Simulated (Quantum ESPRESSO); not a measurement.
# Band extrema and thermoelectric coefficients of AlIn3As4 (ordered alloy, x = 0.75, cubic ordering, run in its primitive cell, cell built by hand), part 2 of 7

Wanted: the gap, valleys, effective masses and constant-relaxation-time transport of AlIn3As4 (ordered alloy, x = 0.75, cubic ordering, run in its primitive cell, cell built by hand).

Quantum ESPRESSO 7.5; DFT PBEsol, scalar-relativistic, plane waves, GBRV ultrasoft pseudopotentials.

So far, gap on the ground-state mesh (eV): step 2 (a first look on a coarse mesh) 0.152.

The structure was built from a prototype and need not be the compound's stable phase.

## 3. Relaxing the structure

Band edges move by tens of meV for each per cent of volume, so cell and ions are relaxed before anything is read from the bands.

Input file relax.in:

```
 &control
    calculation='vc-relax',
    prefix='x',
    outdir='./tmp',
    pseudo_dir='./pseudo',
    tprnfor=.true.,
    tstress=.true.,
    forc_conv_thr=2.0d-05,
    etot_conv_thr=1.0d-07,
    nstep=40,
 /
 &system
    ibrav=0,
    nat=8,
    ntyp=3,
    ecutwfc=40.0,
    ecutrho=240.0,
    occupations='smearing',
    smearing='gaussian',
    degauss=0.002,
 /
 &electrons
    conv_thr=1.0d-11,
    mixing_beta=0.7,
    electron_maxstep=100,
 /
 &ions
 /
 &cell
    press_conv_thr=0.1,
 /
ATOMIC_SPECIES
 In    114.8180  In.upf
 Al     26.9815  Al.upf
 As     74.9216  As.upf
CELL_PARAMETERS angstrom
     5.958750000    0.000000000    0.000000000
     0.000000000    5.958750000    0.000000000
     0.000000000    0.000000000    5.958750000
ATOMIC_POSITIONS crystal
 In     0.000000000   0.000000000   0.500000000
 In     0.000000000   0.500000000   0.000000000
 In     0.500000000   0.000000000   0.000000000
 Al     0.500000000   0.500000000   0.500000000
 As     0.250000000   0.250000000   0.750000000
 As     0.250000000   0.750000000   0.250000000
 As     0.750000000   0.250000000   0.250000000
 As     0.750000000   0.750000000   0.750000000
K_POINTS automatic
 6 6 6 0 0 0
```

Run with:

```bash
$ OMP_NUM_THREADS=1 mpirun -n 4 pw.x -nk 4 -in relax.in > relax.out
```

What it wrote:

```text
[banner, memory and clock lines left out]
Program PWSCF v.7.5

     Message from routine setup:
     using ibrav=0 with symmetry is DISCOURAGED, use correct ibrav instead

     G-vector sticks info

     bravais-lattice index     =            0
     lattice parameter (alat)  =      11.2604  a.u.
     unit-cell volume          =    1427.7826 (a.u.)^3
     number of atoms/cell      =            8
     number of atomic types    =            3
     number of electrons       =        62.00
     number of Kohn-Sham states=           37
     kinetic-energy cutoff     =      40.0000  Ry
     charge density cutoff     =     240.0000  Ry
     scf convergence threshold =      1.0E-11
     mixing beta               =       0.7000
     number of iterations used =            8  plain     mixing
     energy convergence thresh.=      1.0E-07
     force convergence thresh. =      2.0E-05
     press convergence thresh. =      1.0E-01
     Exchange-correlation= SLA  PW   PSX  PSC
                           (   1   4  10   8   0   0   0)
     nstep                     =           40

     celldm(1)=  11.260406  celldm(2)=   0.000000  celldm(3)=   0.000000
     celldm(4)=   0.000000  celldm(5)=   0.000000  celldm(6)=   0.000000

     crystal axes: (cart. coord. in units of alat)
               a(1) = (   1.000000   0.000000   0.000000 )
               a(2) = (   0.000000   1.000000   0.000000 )
               a(3) = (   0.000000   0.000000   1.000000 )

     reciprocal axes: (cart. coord. in units 2 pi/alat)
               b(1) = (  1.000000  0.000000  0.000000 )
               b(2) = (  0.000000  1.000000  0.000000 )
               b(3) = (  0.000000  0.000000  1.000000 )

     PseudoPot. # 1 for In read from file:
     ./pseudo/In.upf
     Pseudo is Ultrasoft + core correction, Zval = 13.0
     Using radial grid of  889 points,  6 beta functions with:
                l(1) =   0
                l(2) =   0
                l(3) =   1
                l(4) =   1
                l(5) =   2
                l(6) =   2
     Q(r) pseudized with  6 coefficients,  rinner =    1.400   1.400   1.400
                                                       1.400   1.400

     PseudoPot. # 2 for Al read from file:
     ./pseudo/Al.upf
     Pseudo is Ultrasoft + core correction, Zval =  3.0
     Using radial grid of  893 points,  3 beta functions with:
                l(1) =   0
                l(2) =   1
                l(3) =   2
     Q(r) pseudized with  8 coefficients,  rinner =    0.900   0.900   0.900
                                                       0.900   0.900

     PseudoPot. # 3 for As read from file:
     ./pseudo/As.upf
     Pseudo is Ultrasoft + core correction, Zval =  5.0
     Using radial grid of  875 points,  6 beta functions with:
                l(1) =   0
                l(2) =   0
                l(3) =   1
                l(4) =   1
                l(5) =   2
                l(6) =   2
     Q(r) pseudized with  8 coefficients,  rinner =    1.300   1.300   1.300
                                                       1.300   1.300

     atomic species   valence    mass     pseudopotential
     In               13.00   114.81800     In( 1.00)
     Al                3.00    26.98150     Al( 1.00)
     As                5.00    74.92160     As( 1.00)

     24 Sym. Ops. (no inversion) found

   Cartesian axes

     site n.     atom                  positions (alat units)
         1        In     tau(   1) = (   0.0000000   0.0000000   0.5000000  )
         2        In     tau(   2) = (   0.0000000   0.5000000   0.0000000  )
         3        In     tau(   3) = (   0.5000000   0.0000000   0.0000000  )
         4        Al     tau(   4) = (   0.5000000   0.5000000   0.5000000  )
         5        As     tau(   5) = (   0.2500000   0.2500000   0.7500000  )
         6        As     tau(   6) = (   0.2500000   0.7500000   0.2500000  )
         7        As     tau(   7) = (   0.7500000   0.2500000   0.2500000  )
         8        As     tau(   8) = (   0.7500000   0.7500000   0.7500000  )

     number of k points=    20  Gaussian smearing, width (Ry)=  0.0020
                       cart. coord. in units 2pi/alat
        k(    1) = (   0.0000000   0.0000000   0.0000000), wk =   0.0092593
        k(    2) = (   0.0000000   0.0000000   0.1666667), wk =   0.0555556
        k(    3) = (   0.0000000   0.0000000   0.3333333), wk =   0.0555556
        k(    4) = (   0.0000000   0.0000000  -0.5000000), wk =   0.0277778
        k(    5) = (   0.0000000   0.1666667   0.1666667), wk =   0.1111111
        k(    6) = (   0.0000000   0.1666667   0.3333333), wk =   0.2222222
        k(    7) = (   0.0000000   0.1666667  -0.5000000), wk =   0.1111111
        k(    8) = (   0.0000000   0.3333333   0.3333333), wk =   0.1111111
        k(    9) = (   0.0000000   0.3333333  -0.5000000), wk =   0.1111111
        k(   10) = (   0.0000000  -0.5000000  -0.5000000), wk =   0.0277778
        k(   11) = (   0.1666667   0.1666667   0.1666667), wk =   0.0740741
        k(   12) = (   0.1666667   0.1666667   0.3333333), wk =   0.2222222
        k(   13) = (   0.1666667   0.1666667  -0.5000000), wk =   0.1111111
        k(   14) = (   0.1666667   0.3333333   0.3333333), wk =   0.2222222
        k(   15) = (   0.1666667   0.3333333  -0.5000000), wk =   0.2222222
        k(   16) = (   0.1666667  -0.5000000  -0.5000000), wk =   0.0555556
[...]
Dense  grid:    89583 G-vectors     FFT dimensions: (  60,  60,  60)

     Smooth grid:    48693 G-vectors     FFT dimensions: (  45,  45,  45)

     Initial potential from superposition of free atoms

     starting charge      57.4967, renormalised to      62.0000
     Starting wfcs are   47 randomized atomic wfcs

     per-process dynamical memory:    93.0 Mb

     Self-consistent Calculation

     iteration #  1     ecut=    40.00 Ry     beta= 0.70
     Davidson diagonalization with overlap
     ethr =  1.00E-02,  avg # of iterations =  3.2

     total energy              =    -563.62166200 Ry
     estimated scf accuracy    <       5.41083211 Ry

     iteration #  2     ecut=    40.00 Ry     beta= 0.70
     Davidson diagonalization with overlap
     ethr =  8.73E-03,  avg # of iterations =  2.2

     total energy              =    -565.68773065 Ry
     estimated scf accuracy    <       2.91866160 Ry

     iteration #  3     ecut=    40.00 Ry     beta= 0.70
     Davidson diagonalization with overlap
     ethr =  4.71E-03,  avg # of iterations =  2.0

     total energy              =    -566.25771828 Ry
     estimated scf accuracy    <       0.06031335 Ry

[...]
5        As     tau(   5) = (   0.2609064   0.2609064   0.7407652  )
         6        As     tau(   6) = (   0.2609064   0.7407652   0.2609064  )
         7        As     tau(   7) = (   0.7407652   0.2609064   0.2609064  )
         8        As     tau(   8) = (   0.7407652   0.7407652   0.7407652  )

     number of k points=    20  Gaussian smearing, width (Ry)=  0.0020
                       cart. coord. in units 2pi/alat
[...]
k(   13) = (   0.1663885   0.1663885  -0.4991656), wk =   0.1111111
        k(   14) = (   0.1663885   0.3327770   0.3327770), wk =   0.2222222
        k(   15) = (   0.1663885   0.3327770  -0.4991656), wk =   0.2222222
        k(   16) = (   0.1663885  -0.4991656  -0.4991656), wk =   0.0555556
        k(   17) = (   0.3327770   0.3327770   0.3327770), wk =   0.0740741
        k(   18) = (   0.3327770   0.3327770  -0.4991656), wk =   0.1111111
        k(   19) = (   0.3327770  -0.4991656  -0.4991656), wk =   0.0555556
        k(   20) = (  -0.4991656  -0.4991656  -0.4991656), wk =   0.0092593

     Dense  grid:    90087 G-vectors     FFT dimensions: (  60,  60,  60)

     Smooth grid:    49029 G-vectors     FFT dimensions: (  45,  45,  45)

     Initial potential from superposition of free atoms

     starting charge      57.4967, renormalised to      62.0000
     Starting wfcs are   47 randomized atomic wfcs

     per-process dynamical memory:    99.2 Mb

     Self-consistent Calculation

[...]
c_bands:  2 eigenvalues not converged
[...]
total energy              =    -566.29282631 Ry
[...]
iteration #  6     ecut=    40.00 Ry     beta= 0.70
     Davidson diagonalization with overlap
     ethr =  2.41E-07,  avg # of iterations =  7.3

     total energy              =    -566.29284986 Ry
     estimated scf accuracy    <       0.00004576 Ry

     iteration #  7     ecut=    40.00 Ry     beta= 0.70
     Davidson diagonalization with overlap
     ethr =  7.38E-08,  avg # of iterations =  2.0

     total energy              =    -566.29286299 Ry
     estimated scf accuracy    <       0.00000081 Ry

     iteration #  8     ecut=    40.00 Ry     beta= 0.70
     Davidson diagonalization with overlap
     ethr =  1.30E-09,  avg # of iterations =  6.2

     total energy              =    -566.29286420 Ry
     estimated scf accuracy    <       0.00000003 Ry

     iteration #  9     ecut=    40.00 Ry     beta= 0.70
     Davidson diagonalization with overlap
     ethr =  5.48E-11,  avg # of iterations =  4.9

     total energy              =    -566.29286422 Ry
     estimated scf accuracy    <          9.8E-10 Ry

     iteration # 10     ecut=    40.00 Ry     beta= 0.70
     Davidson diagonalization with overlap
     ethr =  1.57E-12,  avg # of iterations =  5.2

     total energy              =    -566.29286423 Ry
     estimated scf accuracy    <          7.6E-10 Ry

     iteration # 11     ecut=    40.00 Ry     beta= 0.70
     Davidson diagonalization with overlap
     ethr =  1.22E-12,  avg # of iterations =  2.5

     total energy              =    -566.29286423 Ry
     estimated scf accuracy    <          4.6E-12 Ry

     iteration # 12     ecut=    40.00 Ry     beta= 0.70
     Davidson diagonalization with overlap
     ethr =  1.00E-13,  avg # of iterations =  3.4

     total energy              =    -566.29286423 Ry
     estimated scf accuracy    <          2.7E-12 Ry

     iteration # 13     ecut=    40.00 Ry     beta= 0.70
     Davidson diagonalization with overlap
     ethr =  1.00E-13,  avg # of iterations =  1.0

     End of self-consistent calculation

[...]
k = 0.0000 0.0000 0.3328 (  6127 PWs)   bands (ev):

[...]
k = 0.0000 0.0000-0.4992 (  6126 PWs)   bands (ev):

[...]
k = 0.0000 0.1664 0.1664 (  6124 PWs)   bands (ev):

[...]
k = 0.0000 0.1664 0.3328 (  6140 PWs)   bands (ev):

[...]
k = 0.0000 0.1664-0.4992 (  6142 PWs)   bands (ev):

[...]
k = 0.0000 0.3328 0.3328 (  6138 PWs)   bands (ev):

[...]
k = 0.0000 0.3328-0.4992 (  6132 PWs)   bands (ev):

[...]
k = 0.0000-0.4992-0.4992 (  6152 PWs)   bands (ev):

[...]
k = 0.1664 0.1664 0.1664 (  6148 PWs)   bands (ev):

[...]
k = 0.1664 0.1664 0.3328 (  6130 PWs)   bands (ev):

[...]
k = 0.1664 0.1664-0.4992 (  6140 PWs)   bands (ev):

[...]
8.6351   9.3555   9.4228   9.5705   9.7996

          k = 0.1664 0.3328 0.3328 (  6113 PWs)   bands (ev):

[...]
8.3544   8.6577   8.8731  10.0803  10.2705

          k = 0.1664 0.3328-0.4992 (  6130 PWs)   bands (ev):

[...]
8.4529   8.8343   8.9726   9.9869  10.1672

          k = 0.1664-0.4992-0.4992 (  6104 PWs)   bands (ev):

[...]
8.5598   8.5598   8.6129  10.1055  10.5797

          k = 0.3328 0.3328 0.3328 (  6115 PWs)   bands (ev):

[...]
8.2483   8.2483   8.5528  10.1528  10.2830

          k = 0.3328 0.3328-0.4992 (  6120 PWs)   bands (ev):

[...]
7.8026   8.2147   8.4053  10.0324  10.1320

          k = 0.3328-0.4992-0.4992 (  6080 PWs)   bands (ev):

    -8.3299  -8.2626  -8.2610  -8.2610  -8.1554  -8.1554  -8.1544  -8.1458
    -8.1455  -8.0783  -8.0782  -8.0782  -8.0490  -8.0484  -8.0484  -4.4040
    -4.4040  -4.3998  -4.2819   0.4030   0.4210   0.4210   0.7076   4.3299
     4.4625   4.4625   4.7589   4.9754   4.9754   5.1400   5.3576   7.5450
     7.6634   7.6634   7.8666  10.1175  10.5646

          k =-0.4992-0.4992-0.4992 (  6152 PWs)   bands (ev):

    -8.3338  -8.2619  -8.2619  -8.2619  -8.1572  -8.1572  -8.1572  -8.1461
    -8.1461  -8.0780  -8.0780  -8.0780  -8.0467  -8.0467  -8.0467  -4.3837
    -4.3837  -4.3837  -4.2516   0.2588   0.2588   0.2588   0.5306   4.8077
     4.8077   4.8077   5.2380   5.2380   5.2380   5.2990   5.2990   7.0584
     7.0584   7.0584   7.4009  10.3012  10.3013

     the Fermi energy is     6.0972 ev

!    total energy              =    -566.29286423 Ry
     estimated scf accuracy    <          4.0E-14 Ry
     smearing contrib. (-TS)   =      -0.00000000 Ry
     internal energy E=F+TS    =    -566.29286423 Ry

     The total energy is F=E-TS. E is the sum of the following terms:
     one-electron contribution =    -192.89969569 Ry
     hartree contribution      =     135.52434202 Ry
     xc contribution           =    -241.61456513 Ry
     ewald contribution        =    -267.30294542 Ry

     convergence has been achieved in  13 iterations

     Forces acting on atoms (cartesian axes, Ry/au):

     atom    1 type  1   force =     0.00000000    0.00000000    0.00000000
     atom    2 type  1   force =     0.00000000    0.00000000    0.00000000
     atom    3 type  1   force =     0.00000000    0.00000000    0.00000000
     atom    4 type  2   force =     0.00000000    0.00000000    0.00000000
     atom    5 type  3   force =     0.00001064    0.00001064   -0.00001064
     atom    6 type  3   force =     0.00001064   -0.00001064    0.00001064
     atom    7 type  3   force =    -0.00001064    0.00001064    0.00001064
     atom    8 type  3   force =    -0.00001064   -0.00001064   -0.00001064

     Total force =     0.000037     Total SCF correction =     0.000000

     Computing stress (Cartesian axis) and pressure

          total   stress  (Ry/bohr**3)                   (kbar)     P=       -0.09
  -0.00000064   0.00000000   0.00000000           -0.09        0.00        0.00
   0.00000000  -0.00000064   0.00000000            0.00       -0.09        0.00
   0.00000000   0.00000000  -0.00000064            0.00        0.00       -0.09

     XML data file, charge density, pseudopotentials, collected wavefunctions
```

Wall time 5.6 min (4 MPI ranks of Arm Neoverse V1, shared host); peak memory 0.21 GiB.

The steps of the relaxation:

```csv
step,energy less that of the first step (eV),largest force (eV/Å),volume (Å³)
1,0.0000,1.0739,211.58
2,-0.0893,0.8652,212.47
3,-0.1632,0.6317,213.09
4,-0.2290,0.2655,213.57
5,-0.2425,0.0126,213.50
6,-0.2429,0.0007,213.25
7,-0.2431,0.0022,212.88
8,-0.2432,0.0006,212.64
9,-0.2432,0.0005,212.64
10,-0.2463,0.0005,212.64
```

```
conventional cell, symmetrised  before  after  change
                         a (Å)   5.959  5.969  +0.2 %
                         b (Å)   5.959  5.969  +0.2 %
                         c (Å)   5.959  5.969  +0.2 %
              volume (Å³/atom)   26.45  26.58  +0.5 %
```

The atoms that moved most (Å, as changes of fractional coordinates times the final cell):

```
atom      dx      dy      dz  length
 As5   0.062   0.062  -0.062   0.108
 As6   0.062  -0.062   0.062   0.108
 As7  -0.062   0.062   0.062   0.108
 As8  -0.062  -0.062  -0.062   0.108
```

Numbers from this step:

| Quantity | Value |
| --- | --- |
| free energy | -7704.8069 eV |
| energy per atom | -963.1009 eV |
| volume per atom | 26.58 Å³ |
| pressure | -0.009 GPa |
| gap on the ground-state mesh | 0.2072 eV |

The relaxation ends with a largest force of 4.7e-4 eV/Å.

[end of part 2 of 7]

[Launcher and loader lines and one remark on files are left out of these logs.]

[Logs are printed without paths, hosts, clocks, repeated set-up lines and the standing remarks that a program may print on its own settings, such as how far it seeks lower states.]

[Hosts, paths, dates, database ids (printed as entryN), source tags and the programs' standing remarks are cut or masked in the printed files.]
